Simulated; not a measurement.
Entries from a set of simulations; values are calculated unless marked as measured.

## A hypothetical structure for Na5Y

Symmetry: P6/mmm, No. 191, hexagonal system. The conventional cell has a = 6.659 Å, b = 6.659 Å, c = 5.522 Å, α = 90.00°, β = 90.00°, γ = 120.00°. Nearest to Y lie 6 Na at 3.84 Å. Nearest to Na lie 9 Na at 3.36 to 3.84 Å and 3 Y at 3.84 Å. Nearest to Na lie 8 Na at 3.33 to 3.36 Å. Farther neighbours are not listed.

| Property | Result |
| --- | --- |
| method | DFT, r2SCAN, plane-wave PAW, files of the set soft_1, scalar-relativistic, no spin, cell and ions relaxed at zero pressure; PAW set soft_1 (and 1 further level or step) |
| program | unnamed code |
| settings of one run | cutoff 500 eV, 5×5×5 k-mesh, Fermi-Dirac occupations, smearing width 0.05 eV, PAW set soft 1 |
| cost | 2 runs, 39 s in all on 4 threads of Arm Neoverse V1, shared host (the runs of this entry) |
| notes | Bands cross the Fermi level, so it is a metal or semimetal at this level. |
| space group, relaxed | P6/mmm |
| conventional cell | a = 6.659, b = 6.659, c = 5.522 Å; α = 90.0°, β = 90.0°, γ = 120.0° |
| volume per atom | 35.34 Å³ (guess 33.14) |

Na5Y relaxes to P6/mmm with a = 6.659, b = 6.659 and c = 5.522 Å. The guessed volume was 6 % too small.

[Hosts, paths, dates, database ids (printed as entryN), source tags and the programs' standing remarks are cut or masked in the printed files.]
